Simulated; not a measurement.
## Magnetic state of free-standing triangular Fe monolayer, spacing 2.394 A from several starts

A self-consistent run ends on one state, which hangs on the start. Several orders of free-standing triangular Fe monolayer, spacing 2.394 A are therefore started and their energies compared.

Main program and level: unnamed code; PBEsol; plane-wave spin-polarised DFT, collinear, PAW, self-consistent single point; PAW set soft_1.

## Step 1: Set-up

The cell holds 1 atom: 1 Fe. Cell: a = 2.394 Å, b = 2.394 Å, c = 14.000 Å, α = 90.0°, β = 90.0°, γ = 120.0°. model lattice. Vacuum lies along c.

## Step 2: Run 1 (ferro +)

The first start has every moment pointing the same way.

The input, input.yaml:

```yaml
crystal:
  lattice:
    - [2.394, 0.0, 0.0]
    - [-1.197, 2.073265, 0.0]
    - [0.0, 0.0, 14.0]
  atoms:
    - { symbol: Fe, position: [0.0, 0.0, 0.5], spin: 2.8 }
magnetization:
  spin_polarized: true
kpoints:
  mp_grid: { grid: [16, 16, 1] }
hamiltonian:
  xc: pbesol
  pseudopotentials: { kind: paw, paw: { folder: soft_1 }, xc_functional: pbe }
scf:
  occupations: { method: fermi_dirac, width: 0.05 }
  lower_state_search: "off"
checkpoint:
  write: ground.run
  compress: false
  write_wavefunctions: false
  write_every: 100000
output:
  write_density: true
  write_potential: true
  elf: true
  volumetric_format: npy
```

On the command line:

```
dft run input.yaml --threads 4 --pin off --max-ram 8192MiB --backend cpu --events-out ev --progress --plain --runs-dir out
```

Numbers of over 12 decimals in the logs are rounded to 6 here.

What it wrote:

```text
Engine: dft, aarch64-unknown-linux-gnu
Pseudopotentials: kind: paw
Pseudopotential: Fe, paw, valence charge 16, recommended cutoff 420 eV (normal), soft_1/Fe.paw
Functional definition: PBEsol
  exchange = pbesol_x
  correlation = pbesol_c
Crystal: 1 atoms, lattice volume = 69.488 Å³
Basis set: ecut = 420 eV, 1313 PW (Γ)
Bands: 14, of which v1, the nominal top of the filled ones, is band 8 counted from 1 (7 counted from 0)
Symmetry: 24 space group operations
Space group: P6/mmm (ITA 191), of the structure as read, at distance tolerance 4.1e-5 Å
Magnetic group: BNS 191.233 (UNI 1463), of the structure as read, at distance tolerance 4.1e-5 Å
k-points: 30 of 256
Non-local potential: Fe, projectors of the file, l = 0: 3, l = 1: 2, l = 2: 3, l = 3: 1
PAW form: soft (Blöchl's): semilocal exchange-correlation on the pseudo side does not see the compensation charge
PAW frozen core: Fe, regenerated for the run's functional, and the local potential with it (the file was generated under x = pbe(κ = 0.804, μ = 0.219515), c = pbe(β = 0.066725))
PAW one-centre angular grid: Fe, 590 points (default); XC on 64 Gauss nodes
Initial density: superposition of atomic densities (neutral atoms: chi_scale 0, normalization atom)
Starting moments: Σ|m| = 2.8 μB on 1 of 1 site
Initial wavefunctions: pseudopotential atomic-orbital guess
Functional: x = pbesol(κ = 0.804, μ = 0.123457), c = pbesol(β = 0.046)
SCF iter   1: F=—  HF=-4447.447196 eV  |F-HF|=—  |Δ(HF+E_count)|=         —  Δρ=2.77e-2 (↑1.68e-2 ↓2.77e-2)  dr2=1.78e0  dr2_m=1.43e-1  M=2.736 μB ∫|m|=2.737 μB  β_m=1.00  ethr=3.10e-3  ⟨swp⟩=6.4  Hψ=4974  notcnv=0
preconditioner: auto → LDOS  [metal: Δε(μ)=0.021 eV  Ē_g=9.776 eV  σ=0.050 eV  W_gap=0.10  n_scr=8 (ndim 8)  ℏωp=12.6 eV  f_vac=0.677  D(μ)=1.28/eV (n_scr^D=8)]
spin=Collinear: LDOS preconditioning applied to the charge; magnetization (m = ρ↑ − ρ↓) channel mixes plain (no charge-response kernel on spin).
SCF iter   2: F=—  HF=-4447.296327 eV  |F-HF|=—  |Δ(HF+E_count)|=   1.51e-1  Δρ=1.06e-2 (↑8.83e-3 ↓1.06e-2)  dr2=7.72e-1  dr2_m=1.95e-3  M=2.663 μB ∫|m|=2.677 μB  β_m=1.00  ethr=3.10e-3  ⟨swp⟩=2.4  Hψ=1786  notcnv=0  defer=53
SCF iter   3: F=—  HF=-4447.065387 eV  |F-HF|=—  |Δ(HF+E_count)|=   2.31e-1  Δρ=4.72e-3 (↑4.44e-3 ↓4.72e-3)  dr2=4.80e-2  dr2_m=4.15e-3  M=2.587 μB ∫|m|=2.607 μB  β_m=0.30  ethr=3.10e-3  ⟨swp⟩=3.5  Hψ=1504  notcnv=0  defer=53
SCF iter   4: F=—  HF=-4447.075935 eV  |F-HF|=—  |Δ(HF+E_count)|=   1.05e-2  Δρ=3.70e-3 (↑2.30e-3 ↓3.70e-3)  dr2=1.25e-2  dr2_m=2.28e-3  M=2.580 μB ∫|m|=2.605 μB  β_m=0.30  ethr=3.00e-4  ⟨swp⟩=2.3  Hψ=1653  notcnv=0  defer=60
SCF iter   5: F=—  HF=-4447.091922 eV  |F-HF|=—  |Δ(HF+E_count)|=   1.60e-2  Δρ=1.51e-3 (↑1.24e-3 ↓1.51e-3)  dr2=7.64e-4  dr2_m=9.16e-4  M=2.581 μB ∫|m|=2.608 μB  β_m=1.00  ethr=7.84e-5  ⟨swp⟩=2.5  Hψ=1327  notcnv=0  defer=60
SCF iter   6: F=—  HF=-4447.098540 eV  |F-HF|=—  |Δ(HF+E_count)|=   6.62e-3  Δρ=4.37e-4 (↑2.86e-4 ↓4.37e-4)  dr2=1.34e-4  dr2_m=1.30e-5  M=2.575 μB ∫|m|=2.606 μB  β_m=1.00  ethr=4.77e-6  ⟨swp⟩=2.5  Hψ=1559  notcnv=0  defer=60
SCF iter   7: F=—  HF=-4447.099705 eV  |F-HF|=—  |Δ(HF+E_count)|=   1.17e-3  Δρ=2.95e-4 (↑1.58e-4 ↓2.95e-4)  dr2=7.84e-5  dr2_m=1.67e-5  M=2.570 μB ∫|m|=2.603 μB  β_m=0.30  ethr=8.37e-7  ⟨swp⟩=3.1  Hψ=1654  notcnv=0  defer=60
SCF iter   8: F=—  HF=-4447.100297 eV  |F-HF|=—  |Δ(HF+E_count)|=   5.92e-4  Δρ=4.96e-4 (↑4.96e-4 ↓2.70e-4)  dr2=6.38e-5  dr2_m=8.81e-5  M=2.564 μB ∫|m|=2.598 μB  β_m=0.30  ethr=4.90e-7  ⟨swp⟩=2.8  Hψ=1430  notcnv=0  defer=60
SCF iter   9: F=—  HF=-4447.100577 eV  |F-HF|=—  |Δ(HF+E_count)|=   2.80e-4  Δρ=3.72e-4 (↑3.31e-4 ↓3.72e-4)  dr2=8.12e-6  dr2_m=7.80e-5  M=2.563 μB ∫|m|=2.596 μB  β_m=0.30  ethr=3.99e-7  ⟨swp⟩=2.5  Hψ=1312  notcnv=0  defer=60
SCF iter  10: F=—  HF=-4447.100733 eV  |F-HF|=—  |Δ(HF+E_count)|=   1.55e-4  Δρ=3.74e-4 (↑3.57e-4 ↓3.74e-4)  dr2=4.28e-7  dr2_m=8.49e-5  M=2.561 μB ∫|m|=2.594 μB  β_m=0.30  ethr=5.07e-8  ⟨swp⟩=2.4  Hψ=1307  notcnv=0  defer=60
[...]
Mixer restart at iter 16: flushing history
spin-set hold released at iteration 16 (site moments' squared step at or under half its running peak, from the soft ceiling on): the magnetisation degrees of freedom join the quasi-Newton model from the next iteration; the mixer history was flushed
SCF iter  17: F=—  HF=-4447.100960 eV  |F-HF|=—  |Δ(HF+E_count)|=   5.55e-6  Δρ=2.06e-4 (↑2.06e-4 ↓2.01e-4)  dr2=3.81e-8  dr2_m=2.64e-5  M=2.552 μB ∫|m|=2.585 μB  β_m=0.46  ethr=6.25e-10  ⟨swp⟩=4.2  Hψ=3319  notcnv=0
SCF iter  18: F=—  HF=-4447.100973 eV  |F-HF|=—  |Δ(HF+E_count)|=   1.29e-5  Δρ=1.49e-4 (↑3.18e-5 ↓1.49e-4)  dr2=1.01e-5  dr2_m=4.20e-6  M=2.550 μB ∫|m|=2.583 μB  β_m=0.57  ethr=2.38e-10  ⟨swp⟩=7.7  Hψ=4122  notcnv=0
SCF iter  19: F=—  HF=-4447.100975 eV  |F-HF|=—  |Δ(HF+E_count)|=   1.97e-6  Δρ=2.61e-5 (↑2.61e-5 ↓1.42e-5)  dr2=1.11e-7  dr2_m=2.37e-7  M=2.548 μB ∫|m|=2.581 μB  β_m=0.79  ethr=2.38e-10  ⟨swp⟩=4.0  Hψ=1838  notcnv=0
iter 20 met the thresholds in force, and the SCF goes on: an eigenvalue changes by 4.96 meV, over its tolerance of 0.50 meV (output.eigenvalues, Limitations)
SCF iter  20: F=-4447.100976 eV  HF=-4447.100976 eV  |F-HF|=3.75e-8  |Δ(HF+E_count)|=   2.89e-7  Δρ=6.27e-6 (↑3.16e-6 ↓6.27e-6)  dr2=1.03e-8  dr2_m=1.34e-8  M=2.548 μB ∫|m|=2.581 μB  β_m=0.89  ethr=2.38e-10  ⟨swp⟩=6.4  Hψ=3286  notcnv=0
iter 21 met the thresholds in force, and the SCF goes on: an eigenvalue changes by 0.52 meV, over its tolerance of 0.50 meV (output.eigenvalues, Limitations)
SCF iter  21: F=-4447.100976 eV  HF=-4447.100976 eV  |F-HF|=2.14e-9  |Δ(HF+E_count)|=   4.77e-8  Δρ=1.40e-6 (↑1.40e-6 ↓9.47e-7)  dr2=3.19e-9  dr2_m=2.46e-10  M=2.548 μB ∫|m|=2.581 μB  β_m=1.00  ethr=6.43e-11  ⟨swp⟩=3.2  Hψ=2993  notcnv=0
Mixer restart at iter 21: flushing history
SCF iter  22: F=-4447.100976 eV  HF=-4447.100976 eV  |F-HF|=7.52e-8  |Δ(HF+E_count)|=   1.24e-8  Δρ=7.53e-6 (↑7.53e-6 ↓3.62e-6)  dr2=7.72e-8  dr2_m=2.59e-9  M=2.548 μB ∫|m|=2.581 μB  ethr=1.99e-11  ⟨swp⟩=1.9  Hψ=2893  notcnv=0
SCF 1 converged in 22 iterations: F = -4447.100976 eV  dr2 = 7.72e-8
  greatest PAW one-centre occupation: 1.001 electrons in one spin orbital (limit 2), on the Fe atom at site 0 (counted from 0), in its partial waves of l = 1
WARN: The output density's exchange-correlation potential varies sharply where the density is thin. Do not read a vacuum level from v_tot or v_xc, or from such a field of the output density. On a cell that repeats whose density bears no net charge and no dipole along the vacuum's axis use v_es (v_loc + v_h of the components); under efield.dipole_correction with no amplitude use v_es + v_field, which holds any externa [...]
SCF converged after 22 iterations
an eigenvalue changed by more than its tolerance at an iteration that met the thresholds in force, so the SCF went on 2 times, its first undamped step at iteration 21: the last check found none over its tolerance
Magnetization: 2.5478 μB (9.2739 up, 6.7261 down)
Absolute magnetization: 2.5809 μB (∫|ρ↑−ρ↓|, with the PAW one-centre terms)
Spin contamination: 0.0366 ħ² per cell (⟨S²⟩ above its minimum at these occupations)
Per-site moments (μB) at R_I (Å): [(2.446386, 0.987525)]
Free energy (F): -4447.100976 eV
Harris-Foulkes:  -4447.100976 eV  (|F-HF|=7.52e-8)
Internal energy: -4447.089281 eV  (E = F + TS)
E sigma→0 (E₀):  -4447.095128 eV
Entropy (-TS):   -0.011695 eV (-11.695 meV/atom)
Fermi energy:    -1.080109 eV
--- Per-component energies (eV) ---
  E_band       = -521.512847
  E_kinetic    = 329.542783
  E_local      = -10943.232537  (includes V_loc(G=0)·N_el)
  E_nonlocal   = 294.391912
  E_hartree    = 5132.615452
  E_xc         = -107.743197
  E_vxc        = -138.864428  (∫ρ·V_xc dr)
  E_paw        = -1353.170928  (= ΣΔE_a)
  E_vpaw       = -328.608299  (= ΣTr[D̂ρ^β])
  E_aug_tail   = -0.000910  (compensation charges beyond the density's cutoff)
  E_ewald      = 2200.328942
  E_core_change = 0.179202  (= ΣΔE_core)
  E_smearing   = -0.011695  (= −TS)
  E_closure    = 0.000000  (closes the sum)
  Σ components = -4447.100976   (vs F -4447.100976, Δ=0.00e0)
--- Band table (eV; the first three rows and the last of 60) ---
  k-point 0 ↑: bands = [... 4 lower, -7.3327, -3.9563, -3.1333, -3.1333, -1.7571, -1.7571, -1.0891, 3.4621, ... 2 higher]
  k-point 1 ↑: bands = [... 4 lower, -7.1733, -3.9032, -3.1964, -3.0505, -2.1414, -1.7747, -0.6298, 3.5927, ... 2 higher]
  k-point 2 ↑: bands = [... 4 lower, -6.7149, -3.7491, -3.3566, -2.8104, -2.6802, -1.8246, 0.1461, 3.9847, ... 2 higher]
  k-point 29 ↓: bands = [... 4 lower, -2.1343, -1.7088, -1.5117, -1.0588, 0.4560, 6.7754, 8.7481, 10.1693, ... 2 higher]
```

The job ended after 2.8 s (4 threads of Arm Neoverse V1, shared host; peak memory 0.27 GiB; 9.7 s of CPU time).

Site moment by atom:

```
atom  site moment (μB)
 Fe1              2.45
```

The run ends ferromagnetic, with moments up to 2.45 μB.

Spin density in the ca plane at fractional y = 0.000, with atoms of Fe within 0.2 Å of it.

Ten even steps from '0' (0.0 e/Å³) to '9' (4.6 e/Å³), each cell a mean:
```
0000000000000000001563000000000000000000
0000000000000000000121000000000000000000
0000000000000000000000000000000000000000
0000000000000000000000000000000000000000
0000000000000000000000000000000000000000
0000000000000000000000000000000000000000
0000000000000000001452000000000000000000
0000000000000000002795100000000000000000
```
Columns run along c (14.0 Å), rows up along a (2.4 Å). Atoms in or near the plane, at fractional coordinates: Fe at (0.50, 0.00).

Valence density in the ca plane at fractional y = 0.000, with atoms of Fe within 0.2 Å of it. It is the smooth field of the valence electrons, not physical close to the nuclei.

Ten steps, logarithmic in the rise over the least value, from '0' (0 e/Å³) to '9' (28 e/Å³), each cell a mean:
```
0000000000000000015897310000000000000000
0000000000000000013665200000000000000000
0000000000000000001222100000000000000000
0000000000000000001111100000000000000000
0000000000000000001222100000000000000000
0000000000000000012453100000000000000000
0000000000000000014886300000000000000000
0000000000000000015998410000000000000000
```
Columns run along c (14.0 Å), rows up along a (2.4 Å). Atoms in or near the plane, at fractional coordinates: Fe at (0.50, 0.00).

ELF in the ca plane at fractional y = 0.000, with atoms of Fe within 0.2 Å of it. It is the smooth field of the valence electrons, not physical close to the nuclei.

Ten even steps from '0' (0.00) to '9' (0.89), each cell a mean:
```
0000000000000001113785211000000000000000
0000000000000001112443211100000000000000
0000000000000012222222222100000000000000
0000000000000012333223332100000000000000
0000000000000012332222232100000000000000
0000000000000001222332222100000000000000
0000000000000001113675211100000000000000
0000000000000001114896211000000000000000
```
Columns run along c (14.0 Å), rows up along a (2.4 Å). Atoms in or near the plane, at fractional coordinates: Fe at (0.50, 0.00).

## Step 3: Start 2: antiferro q=(0,1/2,0) +−

Wavevectors q are in fractions of the reciprocal vectors of the first cell as typed.

Opposed moments come next; the k mesh has the same density, so that energies compare.

The cell is doubled to 2 atoms to hold this order.

input.yaml, the sections that differ from step 2:

```yaml
crystal:
  lattice:
    - [2.394, 0.0, 0.0]
    - [-2.394, 4.14653, 0.0]
    - [0.0, 0.0, 14.0]
  atoms:
    - { symbol: Fe, position: [0.0, 0.0, 0.5], spin: 2.8 }
    - { symbol: Fe, position: [0.0, 0.5, 0.5], spin: -2.8 }
kpoints:
  mp_grid: { grid: [16, 8, 1] }
# magnetization, hamiltonian, scf, checkpoint: as in step 2
# output: removed
```

What it wrote:

```text
[...]
Crystal: 2 atoms, lattice volume = 138.975 Å³
Basis set: ecut = 420 eV, 2671 PW (Γ)
Bands: 23, of which v1, the nominal top of the filled ones, is band 16 counted from 1 (15 counted from 0)
Symmetry: 8 space group operations
[...]
k-points: 41 of 128
[...]
Starting moments: Σ|m| = 5.6 μB on 2 of 2 sites
Starting magnetic order: antiferromagnet; a translation exchanges its spin sublattices: spin-degenerate at every k-point
[...]
SCF iter   1: F=—  HF=-8894.589101 eV  |F-HF|=—  |Δ(HF+E_count)|=         —  Δρ=2.57e-2 (↑2.57e-2 ↓2.57e-2)  dr2=3.17e0  dr2_m=4.77e-1  M=0.000 μB ∫|m|=5.171 μB  β_m=0.30  ethr=3.10e-3  ⟨swp⟩=8.1  Hψ=5155  notcnv=0
[...]
SCF iter  10: F=—  HF=-8893.919126 eV  |F-HF|=—  |Δ(HF+E_count)|=   8.68e-4  Δρ=1.94e-4 (↑1.94e-4 ↓1.94e-4)  dr2=6.62e-6  dr2_m=4.55e-5  M=0.000 μB ∫|m|=5.251 μB  β_m=0.30  ethr=5.57e-8  ⟨swp⟩=2.0  Hψ=1786  notcnv=0  defer=14
[...]
spin-set hold released at iteration 10 (site moments contracting): the magnetisation degrees of freedom join the quasi-Newton model from the next iteration; the mixer history was flushed
SCF iter  11: F=—  HF=-8893.919570 eV  |F-HF|=—  |Δ(HF+E_count)|=   4.44e-4  Δρ=2.04e-4 (↑2.04e-4 ↓2.04e-4)  dr2=3.92e-6  dr2_m=5.00e-5  M=0.000 μB ∫|m|=5.249 μB  β_m=0.65  ethr=2.07e-8  ⟨swp⟩=2.0  Hψ=1603  notcnv=0  defer=14
[...]
SCF iter  15: F=-8893.920138 eV  HF=-8893.920138 eV  |F-HF|=3.09e-8  |Δ(HF+E_count)|=   1.80e-8  Δρ=6.81e-6 (↑6.81e-6 ↓6.81e-6)  dr2=7.89e-8  dr2_m=3.27e-8  M=0.000 μB ∫|m|=5.239 μB  ethr=3.13e-10  ⟨swp⟩=1.8  Hψ=3009  notcnv=0
SCF 1 converged in 15 iterations: F = -8893.920138 eV  dr2 = 7.89e-8
[...]
SCF converged after 15 iterations
Magnetization: 0.0000 μB (16.0000 up, 16.0000 down)
Absolute magnetization: 5.2394 μB (∫|ρ↑−ρ↓|, with the PAW one-centre terms)
[...]
Per-site moments (μB) at R_I (Å): [(2.384367, 0.987525), (-2.384367, 0.987525)]
Free energy (F): -8893.920138 eV
[...]
Internal energy: -8893.895751 eV  (E = F + TS)
E sigma→0 (E₀):  -8893.907944 eV
Entropy (-TS):   -0.024387 eV (-12.194 meV/atom)
Fermi energy:    -0.950676 eV
[...]
```

Elapsed: 3.2 s, on 4 threads; peak memory 0.45 GiB; 12 s of CPU time.

Site moment by atom:

```
atom  site moment (μB)
 Fe1              2.38
 Fe2             -2.38
```

The run ends antiferromagnetic, with moments up to 2.38 μB, 141 meV an atom above the first run in free energy.

## Step 4: The states side by side

Lowest of the starts tried; no proof of the ground state. Ranking, by row:

| typed order | final state | order kept | energy over the lowest (meV an atom) | energy (meV a magnetic atom) | largest moment (μB) | net moment (μB a cell) | atoms |
| --- | --- | --- | --- | --- | --- | --- | --- |
| ferro + | ferromagnetic | yes | 0 | 0 | 2.446 | 2.548 | 1 |
| antiferro q=(0,1/2,0) +- | antiferromagnetic | yes | 140.9 | 140.9 | 2.384 | 0 | 2 |

## Step 5: Outcome

```
lowest state found                : ferromagnetic (typed ferro +)
largest site moment in that state : 2.45 μB
net moment a cell in that state   : 2.55 μB
next state                        : antiferromagnetic, 141 meV a magnetic atom higher
```

What this shows: Of the runs that finished, the ferromagnetic state from the start «ferro +» lies lowest, with moments up to 2.45 μB, 141 meV a magnetic atom below the next, an antiferromagnetic state. The moments on Fe change by no more than 3 % between the orders, so they keep their size. A coupling run on the lowest state with moments reads a negative rotation (-40 meV a cell at q = (0.15, 0.15, 0.00) of its cell, a point of a coarse mesh), so another order, collinear or not, may lie lower; for orders in the ranking the self-consistent energies outweigh this reading.

Caveats: Only free energies at a smearing of 0.05 eV are compared; with states at the Fermi level the differences shift at zero width. Only 2 distinct end states were reached, which is no proof of the ground state: further patterns and wavevectors are not in the ranking. The program's own search for lower states was off in the run that this rests on.

[Logs and program files are shortened in this print: banners, set-up blocks, solver, clock and traceback lines can be left out without a mark of their own.]

[Logs are printed without paths, hosts, clocks, repeated set-up lines and the standing remarks that a program may print on its own settings, such as how far it seeks lower states.]

[Hosts, paths, dates, database ids (printed as entryN), source tags and the programs' standing remarks are cut or masked in the printed files.]

[Where a cell is said to come from a database of computed structures, the database is the Materials Project.]
